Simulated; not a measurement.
# 3-layer 1T-CaCl2 (AA) in a perpendicular field, part 2 of 2

Aim: how the 3-layer 1T-CaCl2 (AA) screens a field along its normal, and what the field does to its bands. A positive field points along +c.

Plane-wave DFT, PBE-D3(BJ), built-in PAW.

So far. Step 2 (Relaxing the slab): The lattice constant a goes from 3.762 to 4.074 Å.

## Step 3: Atoms held, field 0, start network

A sawtooth potential applies the field, turning back in the middle of the vacuum. With the dipole correction the typed value is the field outside the slab. The induced dipole is small, so the SCF threshold is tight.

The cell differs from the one that the last finished run ended in (c 62.842 → 32.343 Å).

Input file input.yaml:

```yaml
crystal:
  lattice:
    - [4.0743697064, 0.0, 0.0]
    - [-2.0371848532, 3.5285076701, 0.0]
    - [0.0, 0.0, 32.342668771]
  atoms:
    - { symbol: Cl, position: [0.6666666667, 0.3333333333, 0.2782701719] }
    - { symbol: Ca, position: [0.0, 0.0, 0.3220504281] }
    - { symbol: Cl, position: [0.3333333333, 0.6666666667, 0.3655771847] }
    - { symbol: Cl, position: [0.6666666667, 0.3333333333, 0.4565122276] }
    - { symbol: Ca, position: [0.0, 0.0, 0.5] }
    - { symbol: Cl, position: [0.3333333333, 0.6666666667, 0.5434877724] }
    - { symbol: Cl, position: [0.6666666667, 0.3333333333, 0.6344228153] }
    - { symbol: Ca, position: [0.0, 0.0, 0.6779495719] }
    - { symbol: Cl, position: [0.3333333333, 0.6666666667, 0.7217298281] }
kpoints:
  mp_grid: { grid: [12, 12, 1] }
  band_path:
    path: [[0, 0, 0], [0.5, 0, 0], [0.33333333, 0.33333333, 0], [0, 0, 0]]
    npoints: 16
hamiltonian:
  xc: pbe
  dispersion: d3bj
scf:
  occupations: { method: fermi_dirac, width: 0.02585 }
  convergence: { dr2_threshold: 1.0e-10 }
efield:
  axis: 3
  dipole_correction: true
  ramp_position: 0.97
  ramp_width: 0.06
  amplitude: 0
output:
  dos: { projected: true, e_range: [-6, 5] }
  write_potential: true
  write_density: true
  volumetric_format: npy
  elf: true
```

The run is started by

```sh
$ dft run input.yaml --threads 4 --pin off --max-ram 8192MiB --backend cpu --events-out ev --progress --plain --runs-dir out
```

Numbers of over 12 decimals in the logs are rounded to 6 here.

Log:

```text
[...]
Crystal: 9 atoms, lattice volume = 464.973 Å³
Basis set: ecut = 420 eV, 9049 PW (Γ)
Bands: 45, of which v1, the nominal top of the filled ones, is band 36 counted from 1 (35 counted from 0)
Symmetry: 6 space group operations
k-points: 19 of 144 (time reversal used)
[...]
SCF iter   1: F=—  HF=-11950.822708 eV  |F-HF|=—  |Δ(HF+E_count)|=         —  Δρ=6.05e-4  dr2=3.75e-3  ethr=1.77e-3  p=0.000 e·Å  D=1.25e-14 V/Å  ΔV_dip=-0.00 eV  dr2_dipole=2.70e-12  V_vac-E_F(+/−)=5.19/5.19 eV  ⟨swp⟩=18.1  Hψ=6240  notcnv=0  defer=4
efield: sawtooth ramp at fractional position 0.9700 (set: `efield.ramp_position`, or a place that a band, a saddle search or an elastic batch's reference lends), width 0.0600; the density the first Hamiltonian is built on has a dipole p = 0.000 e·Å; the dipole correction subtracts the counter field D = 1.25e-14 V/Å, which shifts the + side's vacuum level by -0.00 eV against the − side's; the planar-averaged density in the ramp window peaks in size at 1.0e-6 e/Å³
[...]
SCF iter   2: F=—  HF=-11950.826472 eV  |F-HF|=—  |Δ(HF+E_count)|=   3.76e-3  Δρ=4.04e-4  dr2=1.65e-3  ethr=5.21e-6  p=0.000 e·Å  D=1.38e-6 V/Å  ΔV_dip=-0.00 eV  dr2_dipole=3.51e-10  V_vac-E_F(+/−)=5.22/5.22 eV  ⟨swp⟩=2.8  Hψ=1851  notcnv=0  defer=47
[...]
SCF iter  10: F=-11950.826375 eV  HF=-11950.826375 eV  |F-HF|=7.28e-12  |Δ(HF+E_count)|=  3.67e-10  Δρ=4.57e-8  dr2=1.12e-11  ethr=1.00e-12  p=-0.000 e·Å  D=-1.55e-8 V/Å  ΔV_dip=0.00 eV  dr2_dipole=1.82e-14  V_vac-E_F(+/−)=5.24/5.24 eV  ⟨swp⟩=14.8  Hψ=3485  notcnv=0
SCF 1 converged in 10 iterations: F = -11950.826375 eV  dr2 = 1.12e-11
[...]
NSCF: frozen V_eff on 49 k-points
efield: sawtooth ramp at fractional position 0.9700 (kept from the solve that this one continues, or follows in the run), width 0.0600; the density the first Hamiltonian is built on has a dipole p = -0.000 e·Å; the dipole correction subtracts the counter field D = -1.55e-8 V/Å, which shifts the + side's vacuum level by +0.00 eV against the − side's; the planar-averaged density in the ramp window peaks in size at 2.3e-8 e/Å³
WARN: The output density's exchange-correlation potential varies sharply where the density is thin. Do not read a vacuum level from v_tot or v_xc, or from such a field of the output density. On a cell that repeats whose density bears no net charge and no dipole along the vacuum's axis use v_es (v_loc + v_h of the components); under efield.dipole_correction with no amplitude use v_es + v_field, which holds any externa [...]
SCF converged after 10 iterations
Free energy (F): -11950.826375 eV
[...]
Internal energy: -11950.826375 eV  (E = F + TS)
E sigma→0 (E₀):  -11950.826375 eV
Fermi energy:    -0.033337 eV
Dipole field:    D = 0.000000 V/Å  (p = 0.000000 e·Å, saw-weighted, corrected)
Work function:   Φ+ = 5.2425 eV   Φ− = 5.2424 eV
Levels:          The Fermi level and band energies are counted from a zero that moves with the ramp; work functions are not
[...]
--- Band table (eV; the first three rows and the last of 19) ---
  k-point 0: bands = [... 32 lower, -3.0780, -3.0780, -3.0778, -2.7482, 3.0378, 3.2812, 3.4534, 3.4534, ... 5 higher]
  k-point 1: bands = [... 32 lower, -3.1437, -3.1051, -2.9935, -2.7462, 3.2029, 3.3534, 3.4112, 3.4540, ... 5 higher]
  k-point 2: bands = [... 32 lower, -3.1805, -3.1370, -2.9436, -2.7870, 3.1636, 3.2333, 3.2974, 3.7329, ... 5 higher]
  k-point 18: bands = [... 32 lower, -3.4367, -3.4367, -3.2996, -3.2996, 3.5502, 3.7282, 3.9025, 3.9050, ... 5 higher]
```

Run time: 48 s. Hardware: 4 threads of Arm Neoverse N1, shared host; peak memory 1.2 GiB.

This step gave:

```yaml
dipole_along_the_normal: 2.66e-7 e·Å
gap_along_the_path: 5.402 eV
smallest_direct_gap_along_the_path: 5.781 eV
ionisation_energy_upper_face: 7.954 eV
electron_affinity_upper_face: 2.553 eV
gap_the_smaller_of_path_and_mesh: 5.402 eV
```

Running mean over a fixed 2.7 Å (it still follows the layers) of the planar mean; the ramp of the sawtooth is left out. Electron's electrostatic potential energy less the Fermi level against z:

```csv
z (Å),electron's electrostatic potential energy less the Fermi level (eV)
3.5,5.24
4.0,5.24
4.5,5.24
5.0,5.24
5.5,5.24
6.0,5.23
6.5,5.16
7.0,4.80
7.5,3.52
8.0,1.71
8.5,0.0340
9.0,-2.05
9.5,-4.11
10.0,-5.02
10.5,-5.17
11.0,-4.86
11.5,-3.54
12.0,-1.35
12.5,0.393
13.0,1.38
13.5,1.47
14.0,0.614
14.5,-0.978
15.0,-3.18
15.5,-4.74
16.0,-5.18
16.5,-5.11
17.0,-4.39
17.5,-2.49
18.0,-0.386
18.5,0.971
19.0,1.55
19.5,1.15
20.0,-0.0628
20.5,-2.05
21.0,-4.10
21.5,-5.02
22.0,-5.16
22.5,-4.85
23.0,-3.56
23.5,-1.33
24.0,0.562
24.5,2.28
25.0,4.03
25.5,4.98
26.0,5.19
26.5,5.23
27.0,5.24
27.5,5.24
28.0,5.24
28.5,5.24
29.0,5.24
```

The density of states has structure finer than the step of the table below, so its rows give means over 0.25 eV, whole bins alone (the curve runs from -6 to 3.29 eV). Peaks (eV: height): -4.350: 38.9, -4.150: 44.0, -3.900: 46.1, -3.850: 40.7, -3.680: 32.6, -3.460: 35.4, -3.380: 37.7.

Table of density of states by energy, zero at the Fermi level of the run, which the smearing sets inside the gap; means over each step:

```csv
energy (eV),density of states (states/eV a cell)
-5.25,0
-5.00,0.799
-4.75,11.4
-4.50,14.2
-4.25,17.5
-4.00,16.1
-3.75,24.7
-3.50,24.4
-3.25,19.2
-3.00,11.9
-2.75,1.88
-2.50,0
-2.25,0
-2.00,0
-1.75,0
-1.50,0
-1.25,0
-1.00,0
-0.75,0
-0.50,0
-0.25,0
0.00,0
0.25,0
0.50,0
0.75,0
1.00,0
1.25,0
1.50,0
1.75,0
2.00,0
2.25,0
2.50,0
2.75,1.78
3.00,6.62
```

Projected DOS per atom over height of the atomic layer and energy from the Fermi level. Layers: Cl Ca Cl Cl Ca Cl Cl Ca Cl from below.

Ten even steps from '_' (0.00 states/eV) to '@' (4.51 states/eV), each cell a mean:
```
__________________
__________________
__________________
__________________
__________________
__________________
__________________
__________________
__________________
__________________
__________________
__________________
__________________
__________________
..__::::__::::__..
##__%%##__##%%__##
@@__####__####__@@
++__==++__++==__++
==__**++__++**__==
____....__....____
__________________
__________________
```
Columns: height of the atomic layer (Å) from 9 to 23.3 (not evenly spaced); rows upwards: energy from the Fermi level (eV) from -5.96 to 3.22.

The electronic bands at the labelled points (eV, zero at the Fermi level of the run, which the smearing sets inside the gap):

```csv
point,band 33,band 34,band 35,band 36,band 37,band 38,band 39,band 40
Γ,-3.04,-3.04,-3.04,-2.71,3.07,3.31,3.49,3.49
halfway,-3.25,-3.05,-2.95,-2.85,3.01,3.10,3.19,4.06
M,-3.41,-3.40,-3.25,-3.12,2.69,2.81,2.92,4.31
halfway,-3.38,-3.36,-3.26,-3.19,3.06,3.17,3.27,4.11
K,-3.40,-3.40,-3.27,-3.27,3.58,3.76,3.94,3.94
halfway,-3.37,-3.02,-2.97,-2.94,3.34,3.35,3.37,3.56
Γ,-3.04,-3.04,-3.04,-2.71,3.07,3.31,3.49,3.49
```

Valence density in the ca plane at fractional y = 0.000, with atoms of Ca within 0.2 Å of it. It is the smooth field of the valence electrons, not physical close to the nuclei.

Ten steps, logarithmic in the rise over the least value, from '0' (0.0 e/Å³) to '9' (6.5 e/Å³), each cell a mean:
```
00000000000000000000026899630000000013699862
00000000000000000000114676421000000012477641
00000000000000000001112343221100000112234321
00000000000000000012222111222210001222211122
00000000000000000012332111233221012233211123
00000000000000000112332111233321012333211123
00000000000000000012322111223211011232211122
00000000000000000011222222222110001122222222
00000000000000000001113565311100000111356531
00000000000000000000025888621000000012588852
00000000000000000000026999731000000013799962
```
Columns run along c (16.0 Å, from fractional 0.05 to 0.55 of the cell), rows up along a (4.1 Å). Atoms in or near the plane, at fractional coordinates: Ca at (0.32, 0.00), Ca at (0.50, 0.00).

Electrostatic potential energy in the ca plane at fractional y = 0.000, with atoms of Ca within 0.2 Å of it. With pseudopotentials it is smooth inside the atoms' cores, unlike the true potential.

Ten even steps from '0' (-44 eV) to '9' (5 eV), each cell a mean:
```
99999999999999999999874000378999999987300047
99999999999999999999986313689999999998631368
99999999999999999999988767889999999998876788
99999999999999999999999888999999999999988899
99999999999999999999999999999999999999999999
99999999999999999999999999999999999999999999
99999999999999999999999999999999999999999999
99999999999999999999998888899999999999888889
99999999999999999999987545789999999998754578
99999999999999999999985101478999999987400158
99999999999999999999873000278999999987200037
```
Columns run along c (16.0 Å, from fractional 0.05 to 0.55 of the cell; values clipped at the 3rd and 97th percentile), rows up along a (4.1 Å). Atoms in or near the plane, at fractional coordinates: Ca at (0.32, 0.00), Ca at (0.50, 0.00).

ELF in the ca plane at fractional y = 0.000, with atoms of Ca within 0.2 Å of it. It is the smooth field of the valence electrons, not physical close to the nuclei.

Ten even steps from '0' (0.00) to '9' (0.85), each cell a mean:
```
00000000000000000000028999930000000002999982
00000000000000000000004899500000000000599840
00000000000000000123310232113320002331123211
00000000000000001357763000267641014676200036
00000000000000002468886201588851015888510268
00000000000000012578886202688861016888620268
00000000000000002467874101478751015787410147
00000000000000000245541010135530003553101014
00000000000000000012102576201110001110267520
00000000000000000000017999710000000001799971
00000000000000000000029999930000000003999992
```
Columns run along c (16.0 Å, from fractional 0.05 to 0.55 of the cell), rows up along a (4.1 Å). Atoms in or near the plane, at fractional coordinates: Ca at (0.32, 0.00), Ca at (0.50, 0.00).

The gap is 5.40 eV, with the valence edge 7.95 eV and the conduction edge 2.55 eV under the upper vacuum level.

## Step 4: Atoms held, field 0.1 V/Å

input.yaml, as its differences from that of step 3:

```diff
@@ -29,7 +29,6 @@
   dipole_correction: true
-  ramp_position: 0.97
-  ramp_width: 0.06
-  amplitude: 0
+  ramp_position: 0.9604
+  ramp_width: 0.0792
+  amplitude: 0.1
 output:
-  dos: { projected: true, e_range: [-6, 5] }
   write_potential: true
@@ -37,2 +36 @@
   volumetric_format: npy
-  elf: true
```

Log:

```text
[...]
Crystal: 9 atoms, lattice volume = 464.973 Å³
Basis set: ecut = 420 eV, 9049 PW (Γ)
Bands: 45, of which v1, the nominal top of the filled ones, is band 36 counted from 1 (35 counted from 0)
Symmetry: 6 space group operations
k-points: 19 of 144 (time reversal used)
[...]
k-point 0: bands = [... 32 lower, -3.0782, -2.8822, -2.8822, -2.6847, 2.9287, 3.2670, 3.2670, 3.3029, ... 5 higher]
  k-point 1: bands = [... 32 lower, -3.0339, -2.9657, -2.9130, -2.6729, 3.0774, 3.2197, 3.3433, 3.3841, ... 5 higher]
  k-point 2: bands = [... 32 lower, -3.1838, -2.9958, -2.9370, -2.6881, 3.0022, 3.2225, 3.4651, 3.5519, ... 5 higher]
  k-point 18: bands = [... 32 lower, -3.4015, -3.3894, -3.2026, -3.1608, 3.4475, 3.7172, 3.7258, 3.7264, ... 5 higher]
[key lines of the parts left out:]
SCF converged after 11 iterations
Free energy (F): -11950.830612 eV
Fermi energy:    -0.056736 eV
Dipole field:    D = 0.032973 V/Å  (p = 0.084728 e·Å, saw-weighted, corrected)
```

It took 47 s on 4 threads; peak memory 1 GiB.

The dipole is 0.0847 e·Å, and the gap 5.198 eV.

## Step 5: Single point, field -0.1 V/Å

input.yaml, as its differences from that of step 4:

```diff
@@ -31,3 +31,3 @@
   ramp_width: 0.0792
-  amplitude: 0.1
+  amplitude: -0.1
 output:
```

Log:

```text
[...]
Crystal: 9 atoms, lattice volume = 464.973 Å³
Basis set: ecut = 420 eV, 9049 PW (Γ)
Bands: 45, of which v1, the nominal top of the filled ones, is band 36 counted from 1 (35 counted from 0)
Symmetry: 6 space group operations
k-points: 19 of 144 (time reversal used)
[...]
k-point 0: bands = [... 32 lower, -3.0782, -2.8822, -2.8822, -2.6847, 2.9287, 3.2670, 3.2670, 3.3029, ... 5 higher]
  k-point 1: bands = [... 32 lower, -3.0339, -2.9657, -2.9130, -2.6729, 3.0774, 3.2197, 3.3433, 3.3841, ... 5 higher]
  k-point 2: bands = [... 32 lower, -3.1838, -2.9958, -2.9370, -2.6881, 3.0022, 3.2225, 3.4651, 3.5519, ... 5 higher]
  k-point 18: bands = [... 32 lower, -3.4015, -3.3894, -3.2026, -3.1608, 3.4475, 3.7172, 3.7258, 3.7264, ... 5 higher]
[key lines of the parts left out:]
SCF converged after 11 iterations
Free energy (F): -11950.830612 eV
Fermi energy:    -0.056736 eV
Dipole field:    D = -0.032973 V/Å  (p = -0.084728 e·Å, saw-weighted, corrected)
```

Wall time 47 s (4 threads); peak memory 1 GiB; 3.1 min of CPU time.

The dipole is -0.0847 e·Å, and the gap 5.198 eV.

## Step 6: Atoms held, field 0.2 V/Å

input.yaml, as its differences from that of step 5:

```diff
@@ -31,3 +31,3 @@
   ramp_width: 0.0792
-  amplitude: -0.1
+  amplitude: 0.2
 output:
```

Log:

```text
[...]
Crystal: 9 atoms, lattice volume = 464.973 Å³
Basis set: ecut = 420 eV, 9049 PW (Γ)
Bands: 45, of which v1, the nominal top of the filled ones, is band 36 counted from 1 (35 counted from 0)
Symmetry: 6 space group operations
k-points: 19 of 144 (time reversal used)
[...]
k-point 0: bands = [... 32 lower, -3.0723, -2.6543, -2.6543, -2.5349, 2.7136, 3.0446, 3.0446, 3.3034, ... 5 higher]
  k-point 1: bands = [... 32 lower, -3.0134, -2.7611, -2.6851, -2.5110, 2.8530, 3.0016, 3.1208, 3.3691, ... 5 higher]
  k-point 2: bands = [... 32 lower, -3.0803, -2.8865, -2.7680, -2.5010, 2.7822, 3.2145, 3.3291, 3.3325, ... 5 higher]
  k-point 18: bands = [... 32 lower, -3.3505, -3.1777, -3.0300, -2.9303, 3.2534, 3.5028, 3.5068, 3.7111, ... 5 higher]
[key lines of the parts left out:]
SCF converged after 11 iterations
Free energy (F): -11950.843321 eV
Fermi energy:    -0.070758 eV
Dipole field:    D = 0.065952 V/Å  (p = 0.169471 e·Å, saw-weighted, corrected)
```

Elapsed: 48 s, on 4 threads; peak memory 1 GiB.

The dipole is 0.169 e·Å, and the gap 4.815 eV.

## Step 7: Atoms held, field 0.3 V/Å

input.yaml, as its differences from that of step 6:

```diff
@@ -29,5 +29,5 @@
   dipole_correction: true
-  ramp_position: 0.9604
-  ramp_width: 0.0792
-  amplitude: 0.2
+  ramp_position: 0.9582
+  ramp_width: 0.0836
+  amplitude: 0.3
 output:
```

Log:

```text
[...]
Crystal: 9 atoms, lattice volume = 464.973 Å³
Basis set: ecut = 420 eV, 9049 PW (Γ)
Bands: 45, of which v1, the nominal top of the filled ones, is band 36 counted from 1 (35 counted from 0)
Symmetry: 6 space group operations
k-points: 19 of 144 (time reversal used)
[...]
k-point 0: bands = [... 32 lower, -3.0553, -2.4225, -2.4225, -2.3468, 2.4538, 2.8210, 2.8210, 3.1398, ... 5 higher]
  k-point 1: bands = [... 32 lower, -2.9921, -2.5327, -2.4530, -2.3153, 2.5898, 2.7705, 2.8971, 3.1987, ... 5 higher]
  k-point 2: bands = [... 32 lower, -2.9868, -2.7364, -2.5345, -2.2915, 2.5564, 3.0245, 3.1054, 3.2103, ... 5 higher]
  k-point 18: bands = [... 32 lower, -3.2900, -2.9519, -2.8421, -2.6841, 3.0397, 3.2772, 3.2858, 3.7067, ... 5 higher]
[key lines of the parts left out:]
SCF converged after 11 iterations
Free energy (F): -11950.864507 eV
Fermi energy:    -0.075535 eV
Dipole field:    D = 0.098944 V/Å  (p = 0.254247 e·Å, saw-weighted, corrected)
```

It took 49 s on 4 threads; peak memory 1 GiB; 3.2 min of CPU time.

The dipole is 0.254 e·Å, and the gap 4.387 eV.

## Step 8: Response, atoms held

This step: plane-wave DFT, PBE-D3(BJ), built-in PAW; response to a field along the normal, atoms held.

The dipoles give the slope, and the difference of two potentials shows where the field is screened.

Numbers from this step:

```
equivalent conductor thickness p/(ε₀AE) : 10.66 Å
distance between the outer atoms        : 14.34 Å
```

Table of dipole of the cell by applied field:

```csv
applied field (V/Å),dipole of the cell (e·Å)
-0.100,-0.0847
0.000,2.7e-7
0.100,0.0847
0.200,0.169
0.300,0.254
```

Local field over the applied field, running mean. From the potentials at -0.1 and 0.1 V/Å; running mean over 2.8 Å. Table of local field over applied field by z:

z (Å), local field over applied field and a bar from the least value:
```
        5      0.998 ##############################
        6      0.982 #############################
        7      0.866 ########################
        8      0.609 ##############
        9      0.385 ####
       10      0.289 
       11      0.300 #
       12      0.403 #####
       13      0.493 #########
       14      0.470 ########
       15      0.351 ###
       16      0.287 
       17      0.316 #
       18      0.434 ######
       19      0.498 #########
       20      0.445 #######
       21      0.325 ##
       22      0.284 
       23      0.336 ##
       24      0.521 ##########
       25      0.786 #####################
       26      0.961 ############################
       27      0.996 ##############################
       28      1.000 ##############################
```

The induced electron density oscillates, so the rows of the table below give means over windows of 2.87 Å about each position, cut where the curve ends. Its maxima inside the range that stand out by 2 % of the span (Å: e/Å³ per V/Å): 8.2: 0.00333, 11.1: 0.00101, 13.9: 0.00288, 16.8: 0.00100, 19.7: 0.00288, 22.6: 0.00108. Its minima: 9.8: -0.00108, 12.6: -0.00288, 15.5: -0.00100, 18.4: -0.00288, 21.3: -0.00101, 24.1: -0.00333.

Electrons, planar mean, per unit field. The induced electron density by z; means over each step:

```csv
z (Å),induced electron density (e/Å³ per V/Å)
5.46,7.1e-5
8.33,0.00132
11.20,-4.7e-4
14.07,4.6e-4
16.94,-4.5e-4
19.81,4.5e-4
22.68,-4.4e-4
25.55,-9.5e-4
```

The smaller of the gaps on the path and on the k-mesh, counted as 0 under 0.03 eV; in a wide-gap layer a fall can come from a state in the tilted vacuum. Table of gap by applied field:

```csv
applied field (V/Å),gap (eV)
-0.100,5.20
0.000,5.40
0.100,5.20
0.200,4.81
0.300,4.39
```

By hand: between -0.1 and 0.1 V/Å the dipole changes by 0.1695 e·Å, a slope of 0.8473 e·Å²/V. A perfect conductor of thickness t has p = ε₀AEt, so t = 180.95 × 0.8473 / 14.376 = 10.66 Å (e/ε₀ = 180.95 V·Å, A in Å²).

The induced dipole is that of a conductor 10.66 Å thick.

## Step 9: Outcome

| Quantity | Value |
| --- | --- |
| gap without field | 5.40 eV |
| ionisation energy, upper face | 7.95 eV |
| electron affinity, upper face | 2.55 eV |
| equivalent conductor thickness, atoms held | 10.7 Å |

In words: The induced dipole equals that of a perfect conductor 10.66 Å thick, while the outer atoms lie 14.34 Å apart; an out-of-plane ε follows only once a thickness t is chosen, by 1 − 1/ε = 10.66 Å / t. The gap goes from 5.40 eV to 4.39 eV at 0.3 V/Å. In a field the lowest empty level of a wide-gap layer can be a state in the vacuum, whose place depends on the cell. With the field reversed the gap is 5.20 eV at -0.1 V/Å. Semilocal functionals give gaps that are too small, and excitons are not included.

[Logs are printed without paths, hosts, clocks, repeated set-up lines and the standing remarks that a program may print on its own settings, such as how far it seeks lower states.]

[Hosts, paths, dates, database ids (printed as entryN), source tags and the programs' standing remarks are cut or masked in the printed files.]

[Maps of the electrostatic potential energy from the program leave out the sawtooth potential of an applied field or a dipole correction, so their vacuum need not be flat; planar profiles and work functions include it.]
